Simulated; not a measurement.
Computed results, one entry a study.

A hypothetical structure for TiC2. It takes space group Immm (No. 71, orthorhombic). The conventional cell has a = 3.142 Å, b = 4.371 Å, c = 4.410 Å, α = 90.00°, β = 90.00°, γ = 90.00°. Nearest to Ti lie 8 C at 2.20 to 2.29 Å. Nearest to C lie 1 C at 1.34 Å and 4 Ti at 2.20 to 2.29 Å. Farther neighbours are not listed. The calculation used DFT, PBE, plane-wave PAW, files of the set soft_1, scalar-relativistic, no spin, cell and ions relaxed at zero pressure; PAW set soft_1 (and 1 further level or step), with cutoff 420 eV, 6×5×9 k-mesh, Fermi-Dirac occupations, smearing width 0.05 eV, PAW set soft 1 in one of its runs. The space group, relaxed is Immm. The conventional cell is a = 3.142, b = 4.371, c = 4.410 Å; α = 90.0°, β = 90.0°, γ = 90.0°. The volume per atom is 10.09 Å³ (guess 12.08). It took 2 runs, 24 s in all on 4 threads of Intel Xeon Platinum 8488C (Sapphire Rapids), shared host (the runs of this entry). TiC2 relaxes to Immm with a = 3.142, b = 4.371 and c = 4.410 Å. The guessed volume was 20 % too large. Bands cross the Fermi level, so it is a metal or semimetal at this level. The runs have no spin, and magnetism wasn't tested.

[Hosts, paths, dates, database ids (printed as entryN), source tags and the programs' standing remarks are cut or masked in the printed files.]
